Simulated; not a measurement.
**How fast states decay through Ba2NaAgSe2F2**

Aim: relax a made-up compound, Ba2NaAgSe2F2, and see how good a tunnel barrier it would be. It is built by putting Na for part of the Ag in the BaAgSeF structure of space group P4/nmm, with the volume rescaled by atomic radii. The parent structure comes from the Materials Project.

Program: an electronic-structure code. Level of theory: r2SCAN DFT, plane waves, PAW files, in the first sound run; inputs show where later runs differ. Results are calculated unless marked as measured.

The structure was built from a prototype and need not be the compound's stable phase.

## 1. Starting point

The structure is tetragonal, space group P-4m2 (No. 115). Conventional cell: a = 4.465 Å, b = 4.465 Å, c = 9.639 Å, α = 90.00°, β = 90.00°, γ = 90.00°. Nearest to Ba lie 4 F at 2.72 Å and 4 Se at 3.51 Å. Nearest to Ag lie 4 Se at 2.83 Å and 4 Na at 3.16 Å. Na has 4 Se at 2.83 Å and 4 Ag at 3.16 Å nearest. Se has 2 Na at 2.83 Å and 2 Ag at 2.83 Å and 4 Ba at 3.51 Å nearest. F has 4 Ba at 2.72 Å nearest. F has 4 Ba at 2.72 Å nearest. It derives from BaAgSeF. Na for part of the Ag in the BaAgSeF structure of space group P4/nmm. Farther neighbours and most contacts between anions are not listed.

Structure file:

```cif
data_structure
_symmetry_space_group_name_H-M 'P-4m2'
_symmetry_Int_Tables_number 115
_cell_length_a 4.4647
_cell_length_b 4.4647
_cell_length_c 9.6387
_cell_angle_alpha 90.000
_cell_angle_beta 90.000
_cell_angle_gamma 90.000
_cell_volume 192.13
loop_
_atom_site_label
_atom_site_type_symbol
_atom_site_symmetry_multiplicity
_atom_site_Wyckoff_symbol
_atom_site_fract_x
_atom_site_fract_y
_atom_site_fract_z
_atom_site_occupancy
Ba1 Ba 2 g 0.00000 0.50000 0.83960 1
Ag1 Ag 1 c 0.50000 0.50000 0.50000 1
Na1 Na 1 d 0.00000 0.00000 0.50000 1
Se1 Se 2 g 0.00000 0.50000 0.31921 1
F1 F 1 b 0.50000 0.50000 0.00000 1
F2 F 1 a 0.00000 0.00000 0.00000 1
```

## 2. Cell and atoms at rest

The substituted atoms don't fit the parent's cell, so cell and atoms relax together. A small smearing keeps the run stable in case the gap closes on the way.

File input.yaml:

```yaml
crystal:
  lattice:
    - [4.4646621465, 0.0, 0.0]
    - [0.0, 4.4646621465, 0.0]
    - [0.0, 0.0, 9.6386937077]
  atoms:
    - { symbol: Ba, position: [0.0, 0.5, 0.839596] }
    - { symbol: Ba, position: [0.5, 0.0, 0.160404] }
    - { symbol: Ag, position: [0.5, 0.5, 0.5] }
    - { symbol: Na, position: [0.0, 0.0, 0.5] }
    - { symbol: Se, position: [0.0, 0.5, 0.319206] }
    - { symbol: Se, position: [0.5, 0.0, 0.680794] }
    - { symbol: F, position: [0.5, 0.5, 0.0] }
    - { symbol: F, position: [0.0, 0.0, 0.0] }
kpoints:
  mp_grid: { grid: [6, 6, 2] }
scf:
  occupations: { method: gaussian, width: 0.03 }
hamiltonian:
  xc: r2scan
output:
  forces: true
  stress: true
relax:
  f_tol: 0.02
  max_steps: 60
  cell: {}
```

Launch:

```console
dft run input.yaml --threads 2 --pin off --max-ram 4096MiB --backend cpu --events-out ev --progress --plain --runs-dir out
```

Numbers of over 12 decimals in the logs are rounded to 6 here.

Output:

```text
Engine: dft, aarch64-unknown-linux-gnu
Pseudopotentials: kind: paw
Pseudopotential: Ba, paw, valence charge 10, recommended cutoff 500 eV (meta_gga), Ba.paw
Pseudopotential: Ag, paw, valence charge 19, recommended cutoff 500 eV (meta_gga), Ag.paw
Pseudopotential: Na, paw, valence charge 9, recommended cutoff 500 eV (meta_gga), Na.paw
Pseudopotential: Se, paw, valence charge 16, recommended cutoff 500 eV (meta_gga), Se.paw
Pseudopotential: F, paw, valence charge 7, recommended cutoff 500 eV (meta_gga), F.paw
Functional definition: r2SCAN
  parameter k0 = 0.174
  parameter k1 = 0.065
  parameter a1 = 4.9479
  exchange = r2scan_x(k0 = k0, k1 = k1, a1 = a1)
  correlation = r2scan_c
Crystal: 8 atoms, lattice volume = 192.130 Å³
Basis set: ecut = 500 eV, 4863 PW (Γ), exchange–correlation on 144×144×288 points (64 copies of the dense FFT grid, shifted against one another)
Bands: 57, of which v1, the nominal top of the filled ones, is band 47 counted from 1 (46 counted from 0)
Symmetry: 8 space group operations
Space group: P-4m2 (ITA 115), of the structure as read, at distance tolerance 5.8e-5 Å
k-points: 20 of 72
Non-local potential: Ba, projectors of the file, l = 0: 3, l = 1: 2, l = 2: 2, l = 3: 2
Non-local potential: Ag, projectors of the file, l = 0: 3, l = 1: 2, l = 2: 2, l = 3: 1
Non-local potential: Na, projectors of the file, l = 0: 3, l = 1: 2, l = 2: 1
Non-local potential: Se, projectors of the file, l = 0: 2, l = 1: 2, l = 2: 3, l = 3: 1
Non-local potential: F, projectors of the file, l = 0: 2, l = 1: 2, l = 2: 1
PAW form: soft (Blöchl's): semilocal exchange-correlation on the pseudo side does not see the compensation charge
PAW frozen core: Ba, regenerated for the run's functional (the file was generated under x = pbe(κ = 0.804, μ = 0.219515), c = pbe(β = 0.066725))
PAW frozen core: Ag, regenerated for the run's functional (the file was generated under x = pbe(κ = 0.804, μ = 0.219515), c = pbe(β = 0.066725))
PAW frozen core: Na, regenerated for the run's functional (the file was generated under x = pbe(κ = 0.804, μ = 0.219515), c = pbe(β = 0.066725))
PAW frozen core: Se, regenerated for the run's functional (the file was generated under x = pbe(κ = 0.804, μ = 0.219515), c = pbe(β = 0.066725))
PAW frozen core: F, regenerated for the run's functional (the file was generated under x = pbe(κ = 0.804, μ = 0.219515), c = pbe(β = 0.066725))
PAW one-centre angular grid: Ba, 302 points (default); XC on 160 Gauss nodes
PAW one-centre angular grid: Ag, 590 points (default); XC on 160 Gauss nodes
PAW one-centre angular grid: Na, 302 points (default); XC on 339 of its mesh's 2595 points in the sphere
PAW one-centre angular grid: Se, 590 points (default); XC on 160 Gauss nodes
PAW one-centre angular grid: F, 302 points (default); XC on 160 Gauss nodes
Initial density: superposition of atomic densities (neutral atoms: chi_scale 0, normalization atom), corrected by the library's trained network
Initial wavefunctions: pseudopotential atomic-orbital guess
Functional: x = r2scan, c = r2scan; τ floored in thin density (d = 2e-4 eV/Å³)
SCF iter   1: F=—  HF=-33610.955526 eV  |F-HF|=—  |Δ(HF+E_count)|=         —  Δρ=8.00e-3  dr2=1.40e-1  dr2_τ=7.41e-2  ethr=1.77e-3  ⟨swp⟩=8.2  Hψ=4858  notcnv=0  defer=16
preconditioner: auto → Resta (q_TF=auto, 2.422 Å⁻¹)  ε∞=3.8  [insulator: Δε(μ)=2.349 eV  Ē_g=11.298 eV  σ=0.030 eV  W_gap=1.00  n_scr=54 (ndim 8)  ℏωp=18.9 eV  f_vac=0.029  D(μ)=0.00/eV (n_scr^D=0)  ε∞_Penn≈3.8]
SCF iter   2: F=—  HF=-33611.064552 eV  |F-HF|=—  |Δ(HF+E_count)|=   1.09e-1  Δρ=3.39e-3  dr2=1.90e-2  dr2_τ=2.69e-3  ethr=1.49e-4  ⟨swp⟩=3.0  Hψ=2124  notcnv=0  defer=84
SCF iter   3: F=—  HF=-33611.061840 eV  |F-HF|=—  |Δ(HF+E_count)|=   2.71e-3  Δρ=1.30e-3  dr2=4.22e-3  dr2_τ=2.72e-4  ethr=2.02e-5  ⟨swp⟩=2.4  Hψ=1754  notcnv=0  defer=64
automatic band count: iteration 3 solves 56 bands in place of 57: the levels show a gap, and the empty bands left out lie too high to hold charge; the band table lists the bands solved (type scf.n_extra_bands for more)
SCF iter   4: F=—  HF=-33611.061183 eV  |F-HF|=—  |Δ(HF+E_count)|=   6.57e-4  Δρ=3.70e-4  dr2=1.99e-4  dr2_τ=1.74e-5  ethr=4.49e-6  ⟨swp⟩=2.2  Hψ=2014  notcnv=0  defer=64
SCF iter   5: F=—  HF=-33611.061234 eV  |F-HF|=—  |Δ(HF+E_count)|=   5.10e-5  Δρ=9.17e-5  dr2=1.62e-5  dr2_τ=1.11e-6  ethr=2.11e-7  ⟨swp⟩=2.0  Hψ=1679  notcnv=0  defer=64
SCF iter   6: F=—  HF=-33611.061328 eV  |F-HF|=—  |Δ(HF+E_count)|=   9.43e-5  Δρ=2.63e-5  dr2=1.26e-6  dr2_τ=8.58e-8  ethr=1.73e-8  ⟨swp⟩=2.0  Hψ=1921  notcnv=0  defer=64
SCF iter   7: F=—  HF=-33611.061328 eV  |F-HF|=—  |Δ(HF+E_count)|=   3.90e-7  Δρ=1.34e-5  dr2=2.48e-7  dr2_τ=2.65e-8  ethr=1.34e-9  ⟨swp⟩=2.0  Hψ=1931  notcnv=0  defer=64
SCF iter   8: F=-33611.061328 eV  HF=-33611.061328 eV  |F-HF|=4.71e-9  |Δ(HF+E_count)|=   5.18e-8  Δρ=3.62e-6  dr2=2.47e-8  dr2_τ=1.82e-9  ethr=1.06e-10  ⟨swp⟩=4.4  Hψ=4030  notcnv=0
SCF 1 converged in 8 iterations: F = -33611.061328 eV  dr2 = 2.47e-8
  greatest PAW one-centre occupation: 1.001 electrons in one spin orbital (limit 2), on the Ag atom at site 2 (counted from 0), in its partial waves of l = 1
relax step   1: F+E_penalty+E_count = -33611.06132824 eV  Δ(F+E_penalty+E_count) = +0.000e0 eV  max|allowed force component| = 5.662e-1 eV/Å  Δτ_max = 0.0000 Å  P = -2.046 GPa  Ω = 192.130 Å³  (8 SCF iters, dr2 threshold 1.00e-7 eV, accepted)
Crystal: 8 atoms, lattice volume = 183.731 Å³
Basis set: ecut = 500 eV, 4623 PW (Γ), exchange–correlation on 144×144×288 points (64 copies of the dense FFT grid, shifted against one another)
Initial density: handed on by an earlier stage of this run
Initial wavefunctions: those handed on with the density
iter 1 solved again at ethr=1.66e-4 eV; its pass at ethr=3.10e-3 eV (dr2=1.56e-1 eV) is discarded
SCF iter   1: F=—  HF=-33610.721013 eV  |F-HF|=—  |Δ(HF+E_count)|=         —  Δρ=7.98e-3  dr2=1.62e-1  dr2_τ=4.09e-1  ethr=1.66e-4  ⟨swp⟩=1.9  Hψ=5297  notcnv=0
automatic band count: iteration 1 solves 54 bands in place of 57: the levels show a gap, and the empty bands left out lie too high to hold charge; the band table lists the bands solved (type scf.n_extra_bands for more)
preconditioner: auto → Resta (q_TF=auto, 2.440 Å⁻¹)  ε∞=4.1  [insulator: Δε(μ)=2.153 eV  Ē_g=10.999 eV  σ=0.030 eV  W_gap=1.00  n_scr=46 (ndim 8)  ℏωp=19.4 eV  f_vac=0.020  D(μ)=0.00/eV (n_scr^D=0)  ε∞_Penn≈4.1]
SCF iter   2: F=—  HF=-33610.961754 eV  |F-HF|=—  |Δ(HF+E_count)|=   2.41e-1  Δρ=4.57e-3  dr2=3.72e-2  dr2_τ=1.94e-3  ethr=1.66e-4  ⟨swp⟩=3.5  Hψ=2022  notcnv=0
[...]
SCF iter   3: F=—  HF=-33611.133685 eV  |F-HF|=—  |Δ(HF+E_count)|=   6.82e-3  Δρ=1.38e-3  dr2=4.33e-3  dr2_τ=2.52e-4  ethr=4.15e-5  ⟨swp⟩=3.0  Hψ=1917  notcnv=0  defer=47
SCF iter   4: F=—  HF=-33611.133551 eV  |F-HF|=—  |Δ(HF+E_count)|=   1.33e-4  Δρ=4.46e-4  dr2=5.25e-4  dr2_τ=1.88e-5  ethr=4.60e-6  ⟨swp⟩=2.0  Hψ=1719  notcnv=0  defer=47
SCF iter   5: F=—  HF=-33611.133639 eV  |F-HF|=—  |Δ(HF+E_count)|=   8.75e-5  Δρ=1.45e-4  dr2=3.45e-5  dr2_τ=2.22e-6  ethr=5.58e-7  ⟨swp⟩=2.0  Hψ=1673  notcnv=0  defer=47
SCF iter   6: F=—  HF=-33611.133642 eV  |F-HF|=—  |Δ(HF+E_count)|=   3.04e-6  Δρ=4.09e-5  dr2=3.47e-6  dr2_τ=1.68e-7  ethr=3.68e-8  ⟨swp⟩=2.0  Hψ=1873  notcnv=0  defer=47
SCF iter   7: F=—  HF=-33611.133740 eV  |F-HF|=—  |Δ(HF+E_count)|=   9.80e-5  Δρ=2.21e-5  dr2=7.94e-7  dr2_τ=7.80e-8  ethr=3.69e-9  ⟨swp⟩=2.0  Hψ=1875  notcnv=0  defer=47
SCF iter   8: F=—  HF=-33611.133740 eV  |F-HF|=—  |Δ(HF+E_count)|=   2.28e-7  Δρ=5.45e-6  dr2=5.84e-8  dr2_τ=3.18e-9  ethr=8.45e-10  ⟨swp⟩=2.0  Hψ=1873  notcnv=0  defer=47
SCF iter   9: F=—  HF=-33611.133740 eV  |F-HF|=—  |Δ(HF+E_count)|=   3.93e-8  Δρ=1.64e-6  dr2=4.30e-9  dr2_τ=3.24e-10  ethr=6.22e-11  ⟨swp⟩=2.0  Hψ=1533  notcnv=0  defer=47
SCF iter  10: F=—  HF=-33611.133740 eV  |F-HF|=—  |Δ(HF+E_count)|=  1.09e-10  Δρ=6.60e-7  dr2=8.03e-10  dr2_τ=5.51e-11  ethr=4.58e-12  ⟨swp⟩=2.0  Hψ=1973  notcnv=0  defer=47
SCF iter  11: F=—  HF=-33611.133740 eV  |F-HF|=—  |Δ(HF+E_count)|=  7.28e-11  Δρ=1.86e-7  dr2=8.08e-11  dr2_τ=2.76e-12  ethr=1.00e-12  ⟨swp⟩=2.0  Hψ=1953  notcnv=0  defer=47
SCF iter  12: F=-33611.133740 eV  HF=-33611.133740 eV  |F-HF|=7.28e-12  |Δ(HF+E_count)|=  3.64e-11  Δρ=7.46e-8  dr2=8.21e-12  dr2_τ=4.31e-13  ethr=1.00e-12  ⟨swp⟩=4.0  Hψ=3641  notcnv=0
SCF 3 converged in 12 iterations: F = -33611.133740 eV  dr2 = 8.21e-12
relax step   3: F+E_penalty+E_count = -33611.13374034 eV  Δ(F+E_penalty+E_count) = -7.241e-2 eV  max|allowed force component| = 1.460e-1 eV/Å  Δτ_max = 0.0422 Å  P = +0.280 GPa  Ω = 183.397 Å³  energy of the carried Pulay correction = +1.732e-3 eV  (12 SCF iters, accepted)
[...]
relax step   4: F+E_penalty+E_count = -33611.13328329 eV  Δ(F+E_penalty+E_count) = +4.571e-4 eV  max|allowed force component| = 1.796e-1 eV/Å  Δτ_max = 0.0500 Å  P = -0.112 GPa  Ω = 186.734 Å³  energy of the carried Pulay correction = +1.061e-3 eV  (7 SCF iters, dr2 threshold 8.00e-7 eV, accepted)
[...]
relax step   5: F+E_penalty+E_count = -33611.14117161 eV  Δ(F+E_penalty+E_count) = -7.888e-3 eV  max|allowed force component| = 4.786e-3 eV/Å  Δτ_max = 0.0239 Å  P = +0.003 GPa  Ω = 185.297 Å³  energy of the carried Pulay correction = +1.349e-3 eV  (6 SCF iters, dr2 threshold 8.00e-7 eV, accepted)
Initial wavefunctions: pseudopotential atomic-orbital guess (no wavefunctions were taken with the density)
iter 1 solved again at ethr=9.94e-7 eV; its pass at ethr=3.10e-3 eV (dr2=9.35e-4 eV) is discarded
SCF iter   1: F=—  HF=-33611.139609 eV  |F-HF|=—  |Δ(HF+E_count)|=         —  Δρ=7.76e-5  dr2=1.36e-6  dr2_τ=5.54e-6  ethr=9.94e-7  ⟨swp⟩=2.6  Hψ=7273  notcnv=0
eigensolver tolerance schedule: the retry pair's looser diagonalisation over-reported the residual by 685.82 of it (diagonalisation noise at 0.28 of the residual, at the tolerance the schedule requests for it); recorded, not acted on — ethr = c·dr2/N_el stays at c = 1.0e-1
preconditioner: auto → Resta (q_TF=auto, 2.437 Å⁻¹)  ε∞=3.9  [insulator: Δε(μ)=2.333 eV  Ē_g=11.357 eV  σ=0.030 eV  W_gap=1.00  n_scr=54 (ndim 8)  ℏωp=19.3 eV  f_vac=0.027  D(μ)=0.00/eV (n_scr^D=0)  ε∞_Penn≈3.9]
SCF iter   2: F=—  HF=-33611.139705 eV  |F-HF|=—  |Δ(HF+E_count)|=   9.66e-5  Δρ=3.90e-5  dr2=3.95e-7  dr2_τ=5.27e-7  ethr=1.45e-9  ⟨swp⟩=2.0  Hψ=2080  notcnv=0
SCF iter   3: F=—  HF=-33611.139706 eV  |F-HF|=—  |Δ(HF+E_count)|=   6.49e-7  Δρ=1.23e-5  dr2=6.69e-8  dr2_τ=4.55e-8  ethr=4.21e-10  ⟨swp⟩=2.0  Hψ=1530  notcnv=0
SCF iter   4: F=—  HF=-33611.139706 eV  |F-HF|=—  |Δ(HF+E_count)|=   3.80e-8  Δρ=1.32e-6  dr2=3.28e-9  dr2_τ=2.87e-10  ethr=7.12e-11  ⟨swp⟩=2.0  Hψ=1520  notcnv=0
SCF iter   5: F=—  HF=-33611.139706 eV  |F-HF|=—  |Δ(HF+E_count)|=   1.32e-9  Δρ=5.98e-7  dr2=7.51e-10  dr2_τ=3.77e-11  ethr=3.49e-12  ⟨swp⟩=2.0  Hψ=2070  notcnv=0
SCF iter   6: F=—  HF=-33611.139706 eV  |F-HF|=—  |Δ(HF+E_count)|=  2.84e-10  Δρ=2.83e-7  dr2=1.15e-10  dr2_τ=9.53e-12  ethr=1.00e-12  ⟨swp⟩=2.0  Hψ=1740  notcnv=0
SCF iter   7: F=-33611.139706 eV  HF=-33611.139706 eV  |F-HF|=0.00e0  |Δ(HF+E_count)|=  2.91e-11  Δρ=1.15e-7  dr2=1.93e-11  dr2_τ=1.81e-12  ethr=1.00e-12  ⟨swp⟩=4.0  Hψ=3912  notcnv=0
SCF 6 converged in 7 iterations: F = -33611.139706 eV  dr2 = 1.93e-11
relax step   6: F+E_penalty+E_count = -33611.13970611 eV  Δ(F+E_penalty+E_count) = +1.465e-3 eV  max|allowed force component| = 4.784e-3 eV/Å  Δτ_max = 0.0000 Å  P = +0.009 GPa  Ω = 185.297 Å³  stress off target by 4.96e-2 GPa  SCF on the basis re-selected at this cell (its energy is not comparable with the rows above)  (7 SCF iters)
basis re-selected at this cell: Δ(F+E_penalty+E_count) = +1.465e-3 eV, ΔP = +0.006 GPa vs the last step (what re-selecting the basis moved, of the pressure what is left beyond the Pulay correction that the steps carried, after the strain that the cell walked since its last selection, with what the two solves' SCF thresholds leave and, on support functions, any second-order correction that the steps lacked; it is no m [...]
SCF converged after 7 iterations
Free energy (F): -33611.139706 eV
Harris-Foulkes:  -33611.139706 eV  (|F-HF|=0.00e0)
Internal energy: -33611.139706 eV  (E = F + TS)
E sigma→0 (E₀):  -33611.139706 eV
Fermi energy:    8.770671 eV
--- Per-component energies (eV) ---
  E_band       = -1496.225011
  E_kinetic    = 1644.700118
  E_local      = -12207.579409  (includes V_loc(G=0)·N_el)
  E_nonlocal   = -735.379506
  E_hartree    = 5537.958278
  E_xc         = -888.482157
  E_vxc        = -1062.271388  (∫ρ·V_xc dr)
  E_paw        = -18950.491367  (= ΣΔE_a)
  E_vpaw       = -277.393021  (= ΣTr[D̂ρ^β])
  E_aug_tail   = 0.001657  (compensation charges beyond the density's cutoff)
  E_vtau       = 65.779747  (kinetic-family band-sum trace: ∫τ·v_τ [+ j·A + Jᵃ·Aᵃ] dr)
  E_ewald      = -8007.880251
  E_core_change = -3.987070  (= ΣΔE_core)
  E_smearing   = -0.000000  (= −TS)
  E_closure    = 0.000000  (closes the sum)
  Σ components = -33611.139706   (vs F -33611.139706, Δ=0.00e0)
--- Forces (eV/Å), atoms counted from 1 ---
  atom   1  Ba    -0.00000000     0.00000000    -0.00478353
  atom   2  Ba    -0.00000000     0.00000000     0.00478353
  atom   3  Ag     0.00000000     0.00000000    -0.00000000
  atom   4  Na     0.00000000     0.00000000     0.00000000
  atom   5  Se     0.00000000     0.00000000     0.00288661
  atom   6  Se     0.00000000     0.00000000    -0.00288661
  atom   7  F     -0.00000000     0.00000000     0.00000000
  atom   8  F      0.00000000     0.00000000    -0.00000000
  max |Σ_I F_I| component: 8.76e-17 eV/Å
--- Stress (GPa, compression-positive) ---
       -0.011891       0.000000      -0.000000
        0.000000      -0.011891       0.000000
       -0.000000       0.000000       0.049577
  P = ⅓ Tr σ = 0.0086 GPa (0.086 kbar)
--- Relaxed structure (5 steps of the walk, 4 accepted, 1 SCFs on fresh bases) ---
  F+E_penalty+E_count = -33611.13970611 eV   max|allowed force component| = 4.784e-3 eV/Å   (the final SCF, on the basis selected at the relaxed cell)
  cell:  # Å, volume = 185.2969 Å³
    - [4.405243, 0.0, 0]
    - [0.0, 4.405243, 0.0]
    - [0, 0.0, 9.548356]
  atoms:
    - { symbol: Ba, position: [0, 0.5, 0.845481] }
    - { symbol: Ba, position: [0.5, 0.0, 0.154519] }
    - { symbol: Ag, position: [0.5, 0.5, 0.5] }
    - { symbol: Na, position: [0, 0.0, 0.5] }
    - { symbol: Se, position: [0, 0.5, 0.318902] }
    - { symbol: Se, position: [0.5, 0.0, 0.681098] }
    - { symbol: F, position: [0.5, 0.5, 0.0] }
    - { symbol: F, position: [0, 0.0, 0] }
```

Wall time 1.9 min (2 threads of Arm Neoverse V2, shared host); peak memory 0.9 GiB.

Relaxation path:

| step | energy less that of the first step (eV) | largest force component (eV/Å) | pressure (GPa) | volume (Å³) |
| --- | --- | --- | --- | --- |
| 1 | 0.0000 | 0.5662 | -2.05 | 192.13 |
| 2 | 0.1008 | 1.2490 | 1.82 | 183.73 |
| 3 | -0.0724 | 0.1460 | 0.28 | 183.40 |
| 4 | -0.0720 | 0.1796 | -0.11 | 186.73 |
| 5 | -0.0798 | 0.0048 | 0.00 | 185.30 |
| 6* | -0.0784 | 0.0048 | 0.01 | 185.30 |

Relaxation steps marked * repeat the geometry before them on a plane-wave basis chosen anew for their cell, so energy and pressure can jump there. Relaxation step 2 was tried and not accepted.

The run keeps the 8 symmetry operations that it works with, so distortions that break them were not tested.

```
conventional cell, symmetrised  before  after  change
                         a (Å)   4.465  4.405  -1.3 %
                         b (Å)   4.465  4.405  -1.3 %
                         c (Å)   9.639  9.548  -0.9 %
              volume (Å³/atom)   24.02  23.16  -3.6 %
```

The atoms that moved most (Å, as changes of fractional coordinates times the final cell):

| atom | dx | dy | dz | length |
| --- | --- | --- | --- | --- |
| Ba1 | 0.000 | 0.000 | 0.056 | 0.056 |
| Ba2 | 0.000 | 0.000 | -0.056 | 0.056 |

The relaxed structure:

```cif
data_structure
_symmetry_space_group_name_H-M 'P 1'
_symmetry_Int_Tables_number 1
_cell_length_a 4.4052
_cell_length_b 4.4052
_cell_length_c 9.5484
_cell_angle_alpha 90.000
_cell_angle_beta 90.000
_cell_angle_gamma 90.000
_cell_volume 185.30
loop_
_atom_site_label
_atom_site_type_symbol
_atom_site_fract_x
_atom_site_fract_y
_atom_site_fract_z
_atom_site_occupancy
Ba1 Ba 0.00000 0.50000 0.84548 1
Ba2 Ba 0.50000 0.00000 0.15452 1
Ag3 Ag 0.50000 0.50000 0.50000 1
Na4 Na 0.00000 0.00000 0.50000 1
Se5 Se 0.00000 0.50000 0.31890 1
Se6 Se 0.50000 0.00000 0.68110 1
F7 F 0.50000 0.50000 0.00000 1
F8 F 0.00000 0.00000 0.00000 1
```

This step gave:

| Item | Value |
| --- | --- |
| free energy | -33611.1397 eV |
| Fermi energy | 8.771 eV |
| pressure | 0.008598 GPa |

The largest force component on a free atom ends at 0.0048 eV/Å.

[end of part 1 of 3]

[Logs are printed without paths, hosts, clocks, repeated set-up lines and the standing remarks that a program may print on its own settings, such as how far it seeks lower states.]

[Hosts, paths, dates, database ids (printed as entryN), source tags and the programs' standing remarks are cut or masked in the printed files.]
